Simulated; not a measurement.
# Te on Al(100), hollow start, 2x2 cell: photoemission fingerprints, part 3 of 4

What would XPS and UPS show for Te on Al(100), hollow start, 2x2 cell? Spin–orbit coupling is left out of the bands throughout.

DFT, PBE, plane-wave PAW, default files, scalar-relativistic.

So far, work function, upper face (eV): step 2 (the clean face) 4.27; step 3 (relaxation) 4.19.

### Step 4. Layer-resolved bands, DOS and potential (continued)

A(k,E), top over k along the path and E. Zero: Fermi level.

Ten even steps from '_' (0.01 eV⁻¹) to '@' (1.00 eV⁻¹), each cell a mean:
```
----++**..::++++::%%::--::::--::--::::--::==::::..::--==..::##**++==--
**++##==--++==::**--++::::......__==++::::::::::++----..::--++==**++**
==**==++++++::==++==::..__........::::::--..::--::::::::::::==##%%====
####@@++==::==**------::..__....::------::..::........::::::::++--@@##
@@##++==--++**----::....::------::::--::..==::--..------::::--++####@@
==**----++**----::..____......______::..::..::..==::....::::::::**++==
====++##++------::..__....______..__..----::--......::::......++++++==
@@%%%%--------::....______..__..____..::--....::..::....::::==::::##@@
==++::==++==::::....::..____..__......::::==::......::::::--::::--++==
++======::::::..............__..__..::..--::..::----::--==::::::++--++
**==--::--::::........::::::::::::....::::::--::--------::::::**--==**
--**++--::....::............::..........----::::::::::::::::==::--++--
--::::------::----::..______..__........::==--------------++==--**----
::------..::..__..::::::....__....::::::::----==::::::--++==::##--::::
__::--::--..--......::------------::::::::::++--==++****==--##==::..__
..__::==--....--......__............____..--====****==----##----......
______....--....--..________________....--..__++::::--++**----________
______..--..--__..::::..____________..--..__--::******==--::__________
________..::..::____::::::......::::::____..::..::::::--..____________
__________::__::..______..::::::..______..--__--::::..________________
__________..--__::..__________________..::__::..______________________
______________::__::::______________::::__..__________________________
```
Columns: k along the path (Å⁻¹) from 0 to 3.75; rows upwards: E (eV) from -7.7 to 3.18.

A(k,E), middle over k along the path and E. Zero: Fermi level.

Values in eV⁻¹, 12 rows by 16 columns, each cell a mean:
```
0.58 0.72 0.49 0.57 0.81 0.41 0.11 0.38 0.35 0.29 0.21 0.28 0.31 0.64 0.75 0.56
0.69 0.91 0.53 0.69 0.79 0.19 0.04 0.22 0.41 0.25 0.25 0.28 0.28 0.57 0.88 0.64
0.93 0.72 0.70 0.78 0.49 0.19 0.24 0.24 0.39 0.29 0.27 0.33 0.33 0.30 1.07 0.96
0.92 0.82 0.87 0.70 0.20 0.05 0.03 0.05 0.41 0.36 0.32 0.21 0.22 0.23 0.91 0.93
1.50 0.99 0.77 0.54 0.17 0.07 0.04 0.06 0.31 0.48 0.31 0.21 0.26 0.43 0.42 1.58
1.03 0.80 0.62 0.17 0.16 0.21 0.19 0.20 0.21 0.43 0.36 0.47 0.45 0.37 0.49 0.93
1.07 0.58 0.24 0.17 0.13 0.10 0.13 0.11 0.13 0.43 0.38 0.35 0.35 0.48 0.54 1.16
0.35 0.32 0.23 0.13 0.17 0.21 0.20 0.21 0.19 0.35 0.50 0.39 0.50 0.50 0.88 0.32
0.09 0.41 0.21 0.23 0.07 0.08 0.10 0.09 0.06 0.21 0.62 0.50 0.44 0.79 0.73 0.05
0.03 0.35 0.26 0.16 0.26 0.08 0.04 0.07 0.24 0.18 0.55 0.65 0.90 0.92 0.09 0.02
0.02 0.13 0.37 0.24 0.11 0.28 0.31 0.29 0.13 0.22 0.31 1.19 0.81 0.11 0.03 0.02
0.01 0.02 0.38 0.26 0.28 0.06 0.03 0.04 0.23 0.23 0.47 0.10 0.06 0.03 0.01 0.01
```
Columns: k along the path (Å⁻¹) from 0 to 3.75; rows upwards: E (eV) from -7.7 to 3.18.

A(k,E), bottom over k along the path and E. Zero: Fermi level.

Values in eV⁻¹, 12 rows by 16 columns, each cell a mean:
```
0.62 0.78 0.46 0.57 0.73 0.34 0.28 0.37 0.41 0.37 0.30 0.30 0.37 0.75 0.93 0.60
0.74 0.90 0.54 0.62 0.68 0.20 0.07 0.19 0.42 0.27 0.31 0.42 0.47 0.59 0.93 0.68
0.95 0.65 0.77 0.65 0.34 0.26 0.35 0.32 0.40 0.27 0.33 0.55 0.51 0.34 0.83 0.99
0.95 0.84 0.83 0.60 0.14 0.05 0.04 0.05 0.30 0.37 0.44 0.29 0.26 0.24 0.65 0.96
1.04 0.72 0.66 0.46 0.20 0.07 0.04 0.06 0.24 0.52 0.36 0.22 0.28 0.42 0.36 1.05
0.90 0.64 0.38 0.20 0.26 0.28 0.24 0.26 0.29 0.49 0.34 0.47 0.43 0.33 0.46 0.87
0.63 0.37 0.20 0.18 0.19 0.16 0.19 0.17 0.20 0.39 0.38 0.30 0.31 0.45 0.59 0.70
0.18 0.32 0.21 0.13 0.20 0.29 0.28 0.29 0.24 0.23 0.50 0.37 0.49 0.52 0.69 0.15
0.05 0.32 0.20 0.22 0.07 0.09 0.14 0.11 0.06 0.20 0.48 0.49 0.48 0.75 0.36 0.03
0.02 0.20 0.28 0.16 0.26 0.09 0.04 0.07 0.25 0.17 0.39 0.81 0.79 0.43 0.05 0.02
0.01 0.06 0.31 0.23 0.11 0.29 0.33 0.31 0.13 0.20 0.31 0.53 0.35 0.05 0.02 0.01
0.01 0.01 0.23 0.28 0.25 0.05 0.03 0.04 0.21 0.24 0.33 0.05 0.03 0.02 0.01 0.01
```
Columns: k along the path (Å⁻¹) from 0 to 3.75; rows upwards: E (eV) from -7.7 to 3.18.

Peaks of A(k,E) at the labelled points: for each region the eleven nearest the zero at most, each over 6 % of that point's highest, less those above the energy where the solved bands run out; weight and spread sum the levels within three half widths or 0.3 eV, so near peaks share levels. Peaks of the spectral function, the first 40 of 117 rows:

| point | weight on | E (eV) | A (1/eV) | weight near the peak | rms spread of levels (eV) |
| --- | --- | --- | --- | --- | --- |
| M | total | -4.46 | 0.325 | 0.129 | 0.085 |
| M | total | -3.2 | 1.067 | 0.325 | 0 |
| M | total | -2.62 | 4.462 | 1.958 | 0.006 |
| M | total | -1.92 | 3.711 | 2.29 | 0.212 |
| M | total | -1.32 | 5.164 | 2.858 | 0.096 |
| M | total | -0.42 | 4.874 | 3.748 | 0.218 |
| M | total | -0.12 | 2.891 | 2.479 | 0.15 |
| M | total | 1.04 | 3.678 | 3.37 | 0.248 |
| M | total | 1.44 | 3.88 | 2.872 | 0.214 |
| M | total | 2.32 | 3.192 | 1.591 | 0.065 |
| M | total | 3.12 | 1.997 | 0.962 | 0.165 |
| M | top | -4.46 | 0.253 | 0.123 | 0.084 |
| M | top | -3.2 | 0.622 | 0.269 | 0 |
| M | top | -2.6 | 0.437 | 0.157 | 0.017 |
| M | top | -1.92 | 1.096 | 0.598 | 0.179 |
| M | top | -1.44 | 0.603 | 0.293 | 0.099 |
| M | top | -0.42 | 1.235 | 0.94 | 0.218 |
| M | top | 1.04 | 1.251 | 0.995 | 0.23 |
| M | top | 1.42 | 1.029 | 0.885 | 0.215 |
| M | top | 2.34 | 1.035 | 0.54 | 0.067 |
| M | top | 3.14 | 0.476 | 0.209 | 0.149 |
| M | middle | -2.62 | 2.733 | 1.238 | 0.002 |
| M | middle | -1.92 | 1.201 | 0.728 | 0.217 |
| M | middle | -1.32 | 3.017 | 1.648 | 0.088 |
| M | middle | -0.42 | 1.839 | 1.316 | 0.206 |
| M | middle | 1.04 | 1.268 | 1.16 | 0.247 |
| M | middle | 1.44 | 1.369 | 1.013 | 0.219 |
| M | middle | 2.32 | 0.938 | 0.445 | 0.064 |
| M | middle | 3.12 | 0.917 | 0.477 | 0.168 |
| M | bottom | -2.62 | 1.294 | 0.562 | 0 |
| M | bottom | -1.92 | 1.411 | 0.962 | 0.214 |
| M | bottom | -1.4 | 1.619 | 0.916 | 0.097 |
| M | bottom | -0.42 | 1.797 | 1.49 | 0.223 |
| M | bottom | -0.1 | 1.282 | 0.999 | 0.158 |
| M | bottom | 1.02 | 1.159 | 1.355 | 0.309 |
| M | bottom | 1.44 | 1.481 | 0.973 | 0.204 |
| M | bottom | 2.3 | 1.227 | 0.604 | 0.062 |
| M | bottom | 3.12 | 0.605 | 0.276 | 0.171 |
| Γ | total | -6.38 | 2.036 | 0.954 | 0.002 |
| Γ | total | -4.02 | 1.909 | 0.991 | 0.104 |

The DOS has structure finer than the step of the table below, so its rows give means over 0.5 eV, whole bins alone (the curve runs from -13.7 to 2.98 eV). Peaks (eV: height): total -3.02: 11.1, 0.97: 12.0, 1.68: 13.3, 2.48: 11.3; Al 3p -2.02: 6.59, 0.97: 7.30, 1.68: 8.08, 2.48: 7.08; Al 3s -1.12: 2.83, 0.47: 2.89, 0.97: 3.28, 1.68: 3.64; Te 5p -3.73: 1.67, -3.02: 1.57, -2.02: 1.01, -1.12: 0.778; Te 5s -11.72: 4.59.

DOS against E, zero at the Fermi level; means over each step; values in states/eV/cell:

| E (eV) | total | Al 3p | Al 3s | Te 5p | Te 5s |
| --- | --- | --- | --- | --- | --- |
| -12.5 | 1.6e-4 | 2.7e-5 | 2.4e-5 | 0 | 1.1e-4 |
| -12.0 | 2.07 | 0.422 | 0.204 | 0.0151 | 1.42 |
| -11.5 | 1.93 | 0.417 | 0.157 | 0.0132 | 1.34 |
| -11.0 | 0.176 | 0.0415 | 0.130 | 6.8e-5 | 0.00416 |
| -10.5 | 1.31 | 0.460 | 0.828 | 7.9e-4 | 0.0230 |
| -10.0 | 1.67 | 0.823 | 0.821 | 0.00212 | 0.0224 |
| -9.5 | 2.86 | 1.54 | 1.26 | 0.00706 | 0.0490 |
| -9.0 | 2.99 | 1.77 | 1.17 | 0.00943 | 0.0299 |
| -8.5 | 3.02 | 1.86 | 1.10 | 0.0141 | 0.0354 |
| -8.0 | 4.57 | 2.82 | 1.65 | 0.0338 | 0.0588 |
| -7.5 | 4.46 | 2.79 | 1.56 | 0.0437 | 0.0431 |
| -7.0 | 4.11 | 2.62 | 1.38 | 0.0516 | 0.0387 |
| -6.5 | 5.52 | 3.45 | 1.89 | 0.100 | 0.0470 |
| -6.0 | 5.80 | 3.54 | 1.97 | 0.175 | 0.0718 |
| -5.5 | 5.94 | 3.60 | 1.98 | 0.260 | 0.0573 |
| -5.0 | 6.91 | 4.12 | 2.25 | 0.419 | 0.0616 |
| -4.5 | 6.21 | 3.37 | 2.08 | 0.663 | 0.0321 |
| -4.0 | 8.67 | 5.09 | 2.35 | 1.06 | 0.0663 |
| -3.5 | 7.57 | 4.57 | 1.79 | 1.08 | 0.0378 |
| -3.0 | 9.28 | 5.50 | 2.43 | 1.18 | 0.0265 |
| -2.5 | 7.74 | 5.01 | 1.92 | 0.686 | 0.00550 |
| -2.0 | 8.97 | 5.81 | 2.10 | 0.891 | 0.00833 |
| -1.5 | 8.16 | 5.39 | 2.12 | 0.455 | 0.00720 |
| -1.0 | 9.41 | 6.06 | 2.50 | 0.568 | 0.00921 |
| -0.5 | 8.29 | 5.50 | 2.07 | 0.376 | 0.0147 |
| 0.0 | 9.14 | 5.86 | 2.41 | 0.464 | 0.0162 |
| 0.5 | 8.72 | 5.39 | 2.44 | 0.359 | 0.0207 |
| 1.0 | 10.3 | 6.30 | 2.75 | 0.492 | 0.0274 |
| 1.5 | 11.0 | 6.86 | 2.92 | 0.281 | 0.0258 |
| 2.0 | 9.52 | 5.95 | 2.31 | 0.322 | 0.0357 |
| 2.5 | 10.3 | 6.46 | 2.33 | 0.311 | 0.0432 |

This run's widths, added to any smearing of the DOS itself: Gaussian 0.6 eV, Lorentzian 0.05 eV plus 0.03 an eV of depth. Table of intensity by binding energy, zero at the Fermi level; values in % of the maximum within 13 eV:

| binding energy (eV) | 21.2 eV | 40.8 eV | 60 eV | 1486.7 eV | 9251.7 eV |
| --- | --- | --- | --- | --- | --- |
| -1.0 | 0.788 | 1.05 | 1.30 | 1.10 | 0.520 |
| -0.5 | 2.98 | 4.29 | 5.47 | 4.25 | 1.89 |
| 0.0 | 24.1 | 35.9 | 46.7 | 35.0 | 15.2 |
| 0.5 | 41.5 | 62.4 | 82.2 | 62.1 | 26.8 |
| 1.0 | 53.5 | 73.4 | 91.6 | 74.1 | 32.1 |
| 1.5 | 55.3 | 72.0 | 87.2 | 71.8 | 31.5 |
| 2.0 | 74.2 | 81.9 | 88.8 | 81.0 | 36.6 |
| 2.5 | 73.6 | 79.1 | 84.0 | 79.2 | 36.2 |
| 3.0 | 91.9 | 92.0 | 91.8 | 92.4 | 43.8 |
| 3.5 | 97.7 | 96.0 | 93.8 | 95.2 | 46.1 |
| 4.0 | 91.7 | 95.7 | 98.2 | 96.6 | 46.7 |
| 4.5 | 63.4 | 74.4 | 82.7 | 76.9 | 36.4 |
| 5.0 | 43.5 | 61.4 | 76.6 | 66.2 | 31.2 |
| 5.5 | 31.8 | 52.8 | 71.0 | 58.3 | 27.5 |
| 6.0 | 23.5 | 45.7 | 65.6 | 52.3 | 24.8 |
| 6.5 | 16.5 | 37.5 | 56.5 | 43.7 | 20.2 |
| 7.0 | 11.8 | 30.2 | 47.3 | 36.1 | 16.7 |
| 7.5 | 10.4 | 29.0 | 46.4 | 35.7 | 16.8 |
| 8.0 | 8.99 | 26.7 | 43.4 | 34.2 | 16.5 |
| 8.5 | 6.72 | 20.9 | 34.5 | 28.0 | 13.6 |
| 9.0 | 5.52 | 17.7 | 29.5 | 25.3 | 12.5 |
| 9.5 | 4.88 | 15.8 | 26.6 | 24.6 | 12.9 |
| 10.0 | 3.55 | 11.4 | 19.5 | 20.1 | 11.3 |
| 10.5 | 2.47 | 8.66 | 15.5 | 17.8 | 11.8 |
| 11.0 | 1.16 | 9.79 | 20.6 | 23.5 | 22.2 |
| 11.5 | - | 28.8 | 65.8 | 74.1 | 79.5 |
| 12.0 | - | 28.8 | 65.8 | 74.1 | 79.8 |
| 12.5 | - | 7.52 | 16.9 | 19.0 | 20.2 |
| 13.0 | - | 2.33 | 5.05 | 5.59 | 5.76 |
| 13.5 | - | 1.22 | 2.55 | 2.78 | 2.77 |

Maxima picked by a test of local sharpness, so broad peaks and shoulders can be missing; peaks within 0.45 eV of a curve's cut are left out. Valence peaks, by row:

| photon energy (eV) | binding energy (eV) | height (% of the maximum within 13 eV) | main shell | its share (%) |
| --- | --- | --- | --- | --- |
| 21.2 | 3.7 | 100 | Te 5p | 91.01 |
| 21.2 | 2.2 | 77.66 | Te 5p | 88.71 |
| 21.2 | 1.2 | 56.47 | Te 5p | 82 |
| 40.8 | 11.75 | 35.97 | Te 5s | 72.4 |
| 40.8 | 3.75 | 100 | Te 5p | 56.76 |
| 40.8 | 2.15 | 83.72 | Te 5p | 51.44 |
| 40.8 | 1.15 | 74.94 | Te 5p | 38.46 |
| 60 | 11.75 | 82.31 | Te 5s | 80.25 |
| 60 | 3.85 | 100 | Al 3p | 46.06 |
| 60 | 3.1 | 92.85 | Al 3p | 49.91 |
| 60 | 2.1 | 89.15 | Al 3p | 51.49 |
| 60 | 1.1 | 92.05 | Al 3p | 51.78 |
| 1487 | 11.75 | 92.74 | Te 5s | 93.36 |
| 1487 | 3.8 | 100 | Te 5p | 52.5 |
| 1487 | 3.15 | 94.32 | Te 5p | 54 |
| 1487 | 2.15 | 82.78 | Te 5p | 48.55 |
| 1487 | 1.15 | 75.61 | Al 3s | 53.98 |
| 9252 | 11.75 | 100 | Te 5s | 97.82 |
| 9252 | 9.4 | 12.98 | Al 3s | 63.68 |
| 9252 | 3.8 | 48.6 | Te 5p | 56.63 |
| 9252 | 2.15 | 37.59 | Te 5p | 56.04 |
| 9252 | 1.15 | 32.92 | Al 3s | 53.64 |

From the Fermi level. Planar mean, electrostatic potential against z:

z (Å), planar mean, electrostatic potential (eV) and a bar from the least value:
```
      0.0       4.22 ##############################
      0.5       4.25 ##############################
      1.0       4.27 ##############################
      1.5       4.28 ##############################
      2.0       4.28 ##############################
      2.5       4.28 ##############################
      3.0       4.28 ##############################
      3.5       4.28 ##############################
      4.0       4.28 ##############################
      4.5       4.26 ##############################
      5.0       4.19 ##############################
      5.5       3.96 #############################
      6.0       3.14 ###########################
      6.5       0.53 ###################
      7.0      -4.71 ####
      7.5      -5.90 #
      8.0      -5.18 ###
      8.5      -2.21 ###########
      9.0      -5.11 ###
      9.5      -6.10 
     10.0      -5.33 ##
     10.5      -2.15 ###########
     11.0      -4.97 ###
     11.5      -6.07 
     12.0      -5.43 ##
     12.5      -2.24 ###########
     13.0      -4.73 ####
     13.5      -6.11 
     14.0      -5.44 ##
     14.5      -2.25 ###########
     15.0      -4.57 ####
     15.5      -6.10 
     16.0      -5.74 #
     16.5      -1.91 ############
     17.0       0.33 ###################
     17.5       2.39 #########################
     18.0       1.51 ######################
     18.5       2.80 ##########################
     19.0       3.83 #############################
     19.5       4.09 #############################
     20.0       4.15 ##############################
     20.5       4.17 ##############################
     21.0       4.17 ##############################
     21.5       4.17 ##############################
     22.0       4.17 ##############################
     22.5       4.17 ##############################
     23.0       4.17 ##############################
     23.5       4.17 ##############################
     24.0       4.19 ##############################
     24.5       4.21 ##############################
```

The intensity has structure finer than the step of the table below, so its rows give means over 0.5 eV, whole bins alone (the curve runs from -13.7 to 1.38 eV). Peaks (eV: height): Al K-beta -1.02: 100.0; Al K-beta, E along x -2.33: 99.7; Al K-beta, E along y -2.33: 99.7; Al K-beta, E along z -1.12: 114; Al L2,3 -3.83: 91.8, -3.02: 94.5, -1.12: 99.4.

Shapes are the site's partial DOS without matrix elements, which overweights lines from ligand s bands. Intensity against emission energy less the core level's binding energy, zero at the Fermi level; means over each step; values in % of the unpolarised maximum:

| emission energy less the core level's binding energy (eV) | Al K-beta | Al K-beta, E along x | Al K-beta, E along y | Al K-beta, E along z | Al L2,3 |
| --- | --- | --- | --- | --- | --- |
| -13.0 | 1.98 | 2.00 | 2.00 | 1.94 | 0.996 |
| -12.5 | 3.30 | 3.32 | 3.32 | 3.25 | 1.97 |
| -12.0 | 6.57 | 6.60 | 6.60 | 6.50 | 6.96 |
| -11.5 | 7.58 | 7.60 | 7.60 | 7.52 | 7.76 |
| -11.0 | 7.30 | 7.14 | 7.14 | 7.61 | 11.1 |
| -10.5 | 11.4 | 11.4 | 11.4 | 11.5 | 26.8 |
| -10.0 | 18.0 | 18.0 | 18.0 | 17.8 | 33.6 |
| -9.5 | 25.5 | 25.4 | 25.4 | 25.8 | 43.5 |
| -9.0 | 31.2 | 32.4 | 32.4 | 28.7 | 44.0 |
| -8.5 | 37.3 | 38.4 | 38.4 | 35.0 | 46.8 |
| -8.0 | 44.7 | 44.7 | 44.7 | 44.8 | 58.1 |
| -7.5 | 48.9 | 50.6 | 50.6 | 45.5 | 59.3 |
| -7.0 | 51.3 | 54.6 | 54.6 | 44.8 | 57.0 |
| -6.5 | 57.7 | 60.4 | 60.4 | 52.3 | 69.0 |
| -6.0 | 63.5 | 64.4 | 64.4 | 61.5 | 76.2 |
| -5.5 | 66.4 | 68.8 | 68.8 | 61.5 | 78.0 |
| -5.0 | 69.3 | 73.9 | 73.9 | 59.9 | 83.1 |
| -4.5 | 70.9 | 75.2 | 75.2 | 62.1 | 81.6 |
| -4.0 | 83.0 | 85.8 | 85.8 | 77.4 | 89.1 |
| -3.5 | 86.7 | 89.0 | 89.0 | 82.0 | 75.7 |
| -3.0 | 90.4 | 94.4 | 94.4 | 82.4 | 88.1 |
| -2.5 | 93.5 | 98.0 | 98.0 | 84.4 | 77.9 |
| -2.0 | 99.0 | 96.6 | 96.6 | 104 | 82.0 |
| -1.5 | 97.6 | 93.1 | 93.1 | 106 | 84.7 |
| -1.0 | 98.9 | 92.8 | 92.8 | 110 | 94.9 |
| -0.5 | 88.8 | 84.0 | 84.0 | 95.6 | 81.8 |
| 0.0 | 52.7 | 46.0 | 46.0 | 56.9 | 43.9 |
| 0.5 | 15.6 | 13.7 | 13.7 | 16.2 | 1.61 |
| 1.0 | 6.86 | 6.36 | 6.36 | 7.16 | 0.618 |

Sums over each group's atoms; left-over states aren't shared out by site. Site centres, by row:

| group | element | shell | occupied states | centre of occupied part (eV) | centre up to the window's top (eV) |
| --- | --- | --- | --- | --- | --- |
| adsorbate | Te | 5s | 1.762 | -10.54 | -9.915 |
| adsorbate | Te | 5p | 4.166 | -3.158 | -2.203 |
| layer 1 | Al | 3s | 4.015 | -4.821 | -2.932 |
| layer 1 | Al | 3p | 7.794 | -4.046 | -1.968 |
| layer 2 | Al | 3s | 3.687 | -4.887 | -2.878 |
| layer 2 | Al | 3p | 8.14 | -4.351 | -2.635 |
| layer 3 | Al | 3s | 3.718 | -4.775 | -2.883 |
| layer 3 | Al | 3p | 8.138 | -4.293 | -2.625 |
| other layers | Al | 3s | 7.972 | -4.582 | -2.901 |
| other layers | Al | 3p | 15.66 | -3.869 | -1.969 |

Window up to 3.0 eV. Shell moments, by row:

| element | shell | occupied states an atom | centre of occupied part (eV) | rms width of occupied part (eV) | centre up to the window's top (eV) | rms width up to the window's top (eV) |
| --- | --- | --- | --- | --- | --- | --- |
| Te | 5s | 1.762 | -10.54 | 2.578 | -9.915 | 3.705 |
| Te | 5p | 4.166 | -3.158 | 1.668 | -2.203 | 2.414 |
| Al | 3s | 0.9696 | -4.727 | 2.96 | -2.9 | 3.812 |
| Al | 3p | 1.986 | -4.089 | 2.797 | -2.225 | 3.555 |

Cost of the run (SCF, states at listed k-points and DOS, PBE, Al20Te, 21 atoms, k-mesh 8×8×1, cutoff 420 eV): 4.2 min of wall time on 4 threads of AMD EPYC (Zen 3), shared host.

(Part 3 of 4 ends here.)

[Logs are printed without paths, hosts, clocks, repeated set-up lines and the standing remarks that a program may print on its own settings, such as how far it seeks lower states.]

[Hosts, paths, dates, database ids (printed as entryN), source tags and the programs' standing remarks are cut or masked in the printed files.]

[Maps of the electrostatic potential energy from the program leave out the sawtooth potential of an applied field or a dipole correction, so their vacuum need not be flat; work functions include it.]
